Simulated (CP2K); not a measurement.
# Core excitations of nitrate monohydrate, part 2 of 2

Wanted: line positions and strengths at the N K and O K edges of nitrate monohydrate.

CP2K 2026.2; core excitations of nitrate monohydrate by linear-response TDDFT with core-valence separation.

So far. Step 2 (Geometry): The optimisation converged. Bond lengths (Å): O1–N2 1.285, N2–O3 1.280, N2–O4 1.262, O–H 0.984. Step 4 (GW2X correction, N K edge): Against PBEh(45%) in aug-cc-pVDZ, the leading line moves by +5.28 eV, to 404.89 eV.

## Step 5: O K edge, PBEh(45%), aug-cc-pVDZ

Level of this step: core excitations by linear-response TDDFT with core-valence separation, all-electron GAPW, PBEh(45%) (CP2K).

These atoms are excited: O1 (bonded to N, takes 1 H bond), O3 (bonded to N, takes 1 H bond), O4 (bonded to N) and O5 (bonded to 2 H, gives 2 H bonds).

Input file run.inp:

```
&GLOBAL
  PROJECT mol
  RUN_TYPE ENERGY
  PRINT_LEVEL LOW
  PREFERRED_DIAG_LIBRARY SCALAPACK
&END GLOBAL
&FORCE_EVAL
  &DFT
    BASIS_SET_FILE_NAME EMSL_BASIS_SETS
    POTENTIAL_FILE_NAME POTENTIAL
    AUTO_BASIS RI_XAS MEDIUM
    CHARGE -1
    &MGRID
      CUTOFF 300
      REL_CUTOFF 50
      NGRIDS 5
    &END MGRID
    &QS
      METHOD GAPW
    &END QS
    &POISSON
      PERIODIC NONE
      PSOLVER WAVELET
    &END POISSON
    &SCF
      SCF_GUESS RESTART
      EPS_SCF 1.0E-07
      MAX_SCF 60
    &END SCF
    &XC
      &XC_FUNCTIONAL
        &HYB_GGA_XC_PBEH
          _BETA 0.45
        &END HYB_GGA_XC_PBEH
      &END XC_FUNCTIONAL
      &HF
        FRACTION 0.45
        &MEMORY
          MAX_MEMORY 4800
        &END MEMORY
      &END HF
    &END XC
    &XAS_TDP
      &DONOR_STATES
        DEFINE_EXCITED BY_INDEX
        ATOM_LIST 1 3 4 5
        STATE_TYPES 1s 1s 1s 1s
        N_SEARCH 5
        LOCALIZE
      &END DONOR_STATES
      TAMM_DANCOFF T
      N_EXCITED 24
      GRID O 150 200
      &KERNEL
        RI_REGION 3
        &XC_FUNCTIONAL
          &HYB_GGA_XC_PBEH
            _BETA 0.45
          &END HYB_GGA_XC_PBEH
        &END XC_FUNCTIONAL
        &EXACT_EXCHANGE
          FRACTION 0.45
        &END EXACT_EXCHANGE
      &END KERNEL
    &END XAS_TDP
    &LOCALIZE
    &END LOCALIZE
  &END DFT
  &SUBSYS
    &CELL
      ABC 12 12 12
      PERIODIC NONE
    &END CELL
    &TOPOLOGY
      &CENTER_COORDINATES
      &END CENTER_COORDINATES
    &END TOPOLOGY
    &COORD
      O    -0.334759   -1.191492    0.079815
      N     0.821075   -0.767264    0.447622
      O     1.113339    0.475484    0.349278
      O     1.673763   -1.574191    0.911248
      O    -1.385550    1.305285   -0.759627
      H    -1.425743    0.336608   -0.593069
      H    -0.462125    1.415568   -0.435267
    &END COORD
    &KIND O
      BASIS_SET aug-cc-pVDZ
      POTENTIAL ALL
    &END KIND
    &KIND N
      BASIS_SET aug-cc-pVDZ
      POTENTIAL ALL
    &END KIND
    &KIND H
      BASIS_SET aug-cc-pVDZ
      POTENTIAL ALL
    &END KIND
  &END SUBSYS
&END FORCE_EVAL
```

The run is started by

```console
> OMP_NUM_THREADS=2 cp2k.psmp -i run.inp -o run.out
```

Numbers of over 12 decimals in the logs are rounded to 6 here.

The log of the run:

```text
 [... SCF ...]
 Total energy:                                              -356.490528
 [...]
  # Start of calculations for donor state of type 1s for atom   3 of kind O
    The following localized MO(s) have been associated with the donor state(s)
    based on the overlap with the components of a minimal STO basis:
                                             Spin   MO index     overlap(sum)
                                                1          1          0.99509
[...]
Mulliken population analysis retricted to the associated MO(s) yields:
                                                  Spin  MO index     charge
                                                     1         4      0.998
    Calculations done:
    First singlet XAS excitation energy (eV):                529.552732
  !===========================================================================!
  !     End of TDDFPT driven X-rays absorption spectroscopy calculations      !
  !===========================================================================!
 ENERGY| Total FORCE_EVAL ( QS ) energy [hartree]           -356.490528
```

Run time: 22 s. Hardware: 2 threads of Arm Neoverse V1, shared host; peak memory 1.3 GiB; 37 s of CPU time.

133 basis functions. The leading line of an atom is its first one with 35 % of the strongest within 2.5 eV of its lowest line over the strength cut. The first lines with a strength over 0.0015, states within 0.01 eV together:

```csv
atom,energy (eV),states,"strength, one atom"
"O1 (bonded to N, takes 1 H bond)",527.77,1,0.0258
,531.41,1,0.0036
,531.72,1,0.0191
,532.56,1,0.0292
,533.05,1,0.0062
,533.69,1,0.0093
,534.46,1,0.0057
"O3 (bonded to N, takes 1 H bond)",527.76,1,0.0260
,531.43,1,0.0025
,531.77,1,0.0170
,532.63,1,0.0306
,533.06,1,0.0060
,533.71,1,0.0104
,534.48,1,0.0056
O4 (bonded to N),527.50,1,0.0289
,530.88,1,0.0020
,532.79,1,0.0438
,532.97,1,0.0056
,533.14,1,0.0062
,533.41,1,0.0064
,534.60,1,0.0020
"O5 (bonded to 2 H, gives 2 H bonds)",530.35,1,0.0083
,530.54,1,0.0016
,531.81,1,0.0105
,532.16,1,0.0133
,532.56,1,0.0069
,532.71,1,0.0273
,533.25,1,0.0064
```

On this uncorrected scale the thresholds (GW2X ionisation energy less its shift, from the run below) lie at O1 528.5, O3 528.5, O4 528.5 and O5 527.9 eV; lines above them are discretised continuum.

Broadened with Gaussians of full width 0.5 eV, alike atoms added (oscillator strength per eV; rows of zeros left out):

```csv
E (eV),sum,O1,O3,O4
527.00,0.004,0.000,0.000,0.003
527.25,0.032,0.002,0.003,0.027
527.50,0.098,0.021,0.023,0.054
527.75,0.124,0.048,0.049,0.027
528.00,0.057,0.027,0.026,0.003
528.25,0.008,0.004,0.004,0.000
529.50,0.001,0.000,0.000,0.000
529.75,0.001,0.000,0.000,0.000
530.00,0.004,0.000,0.000,0.000
530.25,0.016,0.000,0.000,0.000
530.50,0.018,0.001,0.001,0.001
530.75,0.009,0.001,0.001,0.003
531.00,0.006,0.001,0.001,0.003
531.25,0.015,0.008,0.005,0.001
531.50,0.055,0.028,0.018,0.002
531.75,0.096,0.037,0.033,0.002
532.00,0.069,0.017,0.019,0.001
532.25,0.072,0.020,0.014,0.003
532.50,0.184,0.053,0.047,0.033
532.75,0.245,0.041,0.054,0.089
533.00,0.145,0.019,0.025,0.073
533.25,0.068,0.010,0.011,0.032
533.50,0.047,0.013,0.013,0.015
533.75,0.041,0.017,0.019,0.004
534.00,0.017,0.007,0.009,0.000
534.25,0.019,0.007,0.007,0.001
534.50,0.037,0.013,0.013,0.003
534.75,0.039,0.015,0.015,0.003
535.00,0.034,0.014,0.015,0.004
535.25,0.018,0.006,0.006,0.006
535.50,0.008,0.001,0.001,0.006
535.75,0.010,0.001,0.001,0.009
536.00,0.016,0.001,0.001,0.010
536.25,0.024,0.001,0.001,0.006
536.50,0.024,0.002,0.001,0.002
536.75,0.018,0.002,0.002,0.001
537.00,0.025,0.003,0.003,0.002
537.25,0.040,0.009,0.009,0.004
537.50,0.038,0.012,0.012,0.007
537.75,0.020,0.005,0.005,0.008
538.00,0.009,0.001,0.001,0.003
538.25,0.010,0.000,0.000,0.001
538.50,0.010,0.001,0.001,0.004
```

## Step 6: GW2X correction, O K edge

Changed: GW2X switched on. The orbitals of the earlier run with this functional and basis are copied in, so most of the SCF is skipped.

Edit run.inp of step 5 so:

```diff
@@ -64,2 +64,4 @@
       &END KERNEL
+      &GW2X
+      &END GW2X
     &END XAS_TDP
```

The log of the run:

```text
 [... SCF ...]
 Total energy:                                              -356.490528
 [...]
  # Start of calculations for donor state of type 1s for atom   3 of kind O
    The following localized MO(s) have been associated with the donor state(s)
    based on the overlap with the components of a minimal STO basis:
                                             Spin   MO index     overlap(sum)
                                                1          1          0.99509
[...]
4                        0.000026
      Final GW2X shift for this donor MO (eV):   5.788738
    Calculations done:
    First singlet XAS excitation energy (eV):                535.341470
    Ionization potentials for XPS (GW2X):                    533.735118
  !===========================================================================!
  !     End of TDDFPT driven X-rays absorption spectroscopy calculations      !
  !===========================================================================!
 ENERGY| Total FORCE_EVAL ( QS ) energy [hartree]           -355.008747
```

The job ended after 23 s (2 threads; peak memory 1.3 GiB).

The closing ENERGY line (-355.009 Ha) differs from the SCF total energy (-356.491 Ha); it is printed after the GW2X step and isn't used here.

Against PBEh(45%) in aug-cc-pVDZ, the leading lines move by +4.58 eV (O1, to 532.35), +4.59 eV (O3, to 532.35), +4.70 eV (O4, to 532.20) and +5.79 eV (O5, to 537.60).

```csv
atom,GW2X shift (eV),core ionisation energy (eV),leading line (eV),term value (eV)
O1,4.58,533.04,532.35,0.69
O3,4.58,533.06,532.35,0.71
O4,4.70,533.16,532.20,0.96
O5,5.79,533.74,537.60,-3.86
```

## Step 7: Another basis, N K edge

Changed: basis from aug-cc-pVDZ to 6-311G**.

Input file run.inp:

```
&GLOBAL
  PROJECT mol
  RUN_TYPE ENERGY
  PRINT_LEVEL LOW
  PREFERRED_DIAG_LIBRARY SCALAPACK
&END GLOBAL
&FORCE_EVAL
  &DFT
    BASIS_SET_FILE_NAME EMSL_BASIS_SETS
    POTENTIAL_FILE_NAME POTENTIAL
    AUTO_BASIS RI_XAS MEDIUM
    CHARGE -1
    &MGRID
      CUTOFF 300
      REL_CUTOFF 50
      NGRIDS 5
    &END MGRID
    &QS
      METHOD GAPW
    &END QS
    &POISSON
      PERIODIC NONE
      PSOLVER WAVELET
    &END POISSON
    &SCF
      SCF_GUESS ATOMIC
      EPS_SCF 1.0E-07
      MAX_SCF 60
    &END SCF
    &XC
      &XC_FUNCTIONAL
        &HYB_GGA_XC_PBEH
          _BETA 0.45
        &END HYB_GGA_XC_PBEH
      &END XC_FUNCTIONAL
      &HF
        FRACTION 0.45
        &MEMORY
          MAX_MEMORY 4800
        &END MEMORY
      &END HF
    &END XC
    &XAS_TDP
      &DONOR_STATES
        DEFINE_EXCITED BY_INDEX
        ATOM_LIST 2
        STATE_TYPES 1s
        N_SEARCH 5
        LOCALIZE
      &END DONOR_STATES
      TAMM_DANCOFF T
      N_EXCITED 24
      GRID N 150 200
      &KERNEL
        RI_REGION 3
        &XC_FUNCTIONAL
          &HYB_GGA_XC_PBEH
            _BETA 0.45
          &END HYB_GGA_XC_PBEH
        &END XC_FUNCTIONAL
        &EXACT_EXCHANGE
          FRACTION 0.45
        &END EXACT_EXCHANGE
      &END KERNEL
    &END XAS_TDP
    &LOCALIZE
    &END LOCALIZE
  &END DFT
  &SUBSYS
    &CELL
      ABC 12 12 12
      PERIODIC NONE
    &END CELL
    &TOPOLOGY
      &CENTER_COORDINATES
      &END CENTER_COORDINATES
    &END TOPOLOGY
    &COORD
      O    -0.334759   -1.191492    0.079815
      N     0.821075   -0.767264    0.447622
      O     1.113339    0.475484    0.349278
      O     1.673763   -1.574191    0.911248
      O    -1.385550    1.305285   -0.759627
      H    -1.425743    0.336608   -0.593069
      H    -0.462125    1.415568   -0.435267
    &END COORD
    &KIND O
      BASIS_SET 6-311G**
      POTENTIAL ALL
    &END KIND
    &KIND N
      BASIS_SET 6-311G**
      POTENTIAL ALL
    &END KIND
    &KIND H
      BASIS_SET 6-311G**
      POTENTIAL ALL
    &END KIND
  &END SUBSYS
&END FORCE_EVAL
```

The log of the run:

```text
 [... SCF ...]
 Total energy:                                              -356.507643
 [...]
  # Start of calculations for donor state of type 1s for atom   2 of kind N
    The following localized MO(s) have been associated with the donor state(s)
    based on the overlap with the components of a minimal STO basis:
                                             Spin   MO index     overlap(sum)
                                                1          5          0.99941
    The next best overlap for spin 1 is 0.00000 for MO with index    1
    Mulliken population analysis retricted to the associated MO(s) yields:
                                                  Spin  MO index     charge
                                                     1         5      1.000
    Calculations done:
    First singlet XAS excitation energy (eV):                399.334280
  !===========================================================================!
  !     End of TDDFPT driven X-rays absorption spectroscopy calculations      !
  !===========================================================================!
 ENERGY| Total FORCE_EVAL ( QS ) energy [hartree]           -356.507643
```

Wall time 29 s (2 threads); peak memory 1.1 GiB; 46 s of CPU time.

Against PBEh(45%) in aug-cc-pVDZ, the leading line moves by -0.28 eV, to 399.33 eV. The next line of N2 over the strength cut lies 7.63 eV higher, against 6.31.

```csv
atom,energy (eV),states,"strength, one atom"
N2 (bonded to 3 O),399.33,1,0.0771
,406.96,1,0.0015
,408.22,1,0.0643
,408.44,1,0.0101
```

## Step 8: Another basis, O K edge

Changed: basis from aug-cc-pVDZ to 6-311G**. The orbitals of the earlier run with this functional and basis are copied in, so most of the SCF is skipped.

Edit run.inp of step 5 so:

```diff
@@ -87,3 +87,3 @@
     &KIND O
-      BASIS_SET aug-cc-pVDZ
+      BASIS_SET 6-311G**
       POTENTIAL ALL
@@ -91,3 +91,3 @@
     &KIND N
-      BASIS_SET aug-cc-pVDZ
+      BASIS_SET 6-311G**
       POTENTIAL ALL
@@ -95,3 +95,3 @@
     &KIND H
-      BASIS_SET aug-cc-pVDZ
+      BASIS_SET 6-311G**
       POTENTIAL ALL
```

The log of the run:

```text
 [... SCF ...]
 Total energy:                                              -356.507643
 [...]
  # Start of calculations for donor state of type 1s for atom   3 of kind O
    The following localized MO(s) have been associated with the donor state(s)
    based on the overlap with the components of a minimal STO basis:
                                             Spin   MO index     overlap(sum)
                                                1          1          0.99912
[...]
Mulliken population analysis retricted to the associated MO(s) yields:
                                                  Spin  MO index     charge
                                                     1         4      1.000
    Calculations done:
    First singlet XAS excitation energy (eV):                529.862866
  !===========================================================================!
  !     End of TDDFPT driven X-rays absorption spectroscopy calculations      !
  !===========================================================================!
 ENERGY| Total FORCE_EVAL ( QS ) energy [hartree]           -356.507643
```

Elapsed: 14 s, on 2 threads; peak memory 1.1 GiB.

Against PBEh(45%) in aug-cc-pVDZ, the leading lines move by -0.61 eV (O1, to 527.16), -0.61 eV (O3, to 527.15) and -0.68 eV (O4, to 526.82); the strength of O1's goes from 0.0258 to 0.0269. For O5 the rule picks another line of the list in the two runs, so no shift is given. The next line of O1 over the strength cut lies 4.37 eV higher, against 3.64.

```csv
atom,energy (eV),states,"strength, one atom"
"O1 (bonded to N, takes 1 H bond)",527.16,1,0.0269
,531.53,1,0.0494
,532.68,1,0.0168
,538.63,1,0.0089
"O3 (bonded to N, takes 1 H bond)",527.15,1,0.0271
,531.67,1,0.0479
,532.73,1,0.0177
,538.58,1,0.0073
O4 (bonded to N),526.82,1,0.0303
,531.85,1,0.0481
,534.36,1,0.0060
,535.17,1,0.0026
"O5 (bonded to 2 H, gives 2 H bonds)",530.17,1,0.0119
,530.96,1,0.0418
,536.88,1,0.0068
,538.58,1,0.0283
```

## Step 9: The N K edge level by level

```csv
level,exact exchange (%),N2 (eV)
PBEh(45%),45,399.61
PBEh(45%) + GW2X,45,404.89
```

Leading lines.

## Step 10: The O K edge level by level

```csv
level,exact exchange (%),O1 (eV),O3 (eV),O4 (eV),O5 (eV)
PBEh(45%),45,527.77,527.76,527.50,531.81*
PBEh(45%) + GW2X,45,532.35,532.35,532.20,537.60*
```

Leading lines; a star marks one with a weaker line over the strength cut below it.

## Step 11: Results

* N 1s ionisation energy, PBEh(45%) + GW2X: N2 408.20 eV
* O 1s ionisation energy, PBEh(45%) + GW2X: O1 533.04, O3 533.06, O4 533.16 and O5 533.74 eV
* N K edge, leading lines, PBEh(45%) + GW2X: N2 404.89 eV
* O K edge, leading lines, PBEh(45%) + GW2X: O1 532.35 eV, O3 532.35 eV, O4 532.20 eV and O5 537.60 eV

**Reading.** At PBEh(45%) + GW2X the leading lines run from O4 (bonded to N) to O5 (bonded to 2 H, gives 2 H bonds) over 5.40 eV. Lines are vertical, at one geometry, with no vibrational structure. GW2X ionisation energies and lines can be off by 1 to 2 eV either way, and a good line position may hide errors that cancel. These values hold no scalar relativity, about 0.2 eV for N 1s. Rydberg lines, and the discretised continuum above threshold, depend on the basis and the box. This is one low-energy arrangement of the cluster, relaxed without a dispersion correction; others exist. The ion (charge -1) is isolated, with no counter-ion or solvent. In an isolated anion many lines lie above the ionisation threshold and are held only by the finite basis.

[Banner, clock and machine lines of the logs are left out without a mark of their own.]

[Logs are printed without paths, hosts, clocks, repeated set-up lines and the standing remarks that a program may print on its own settings, such as how far it seeks lower states.]

[Hosts, paths, dates, database ids (printed as entryN), source tags and the programs' standing remarks are cut or masked in the printed files.]
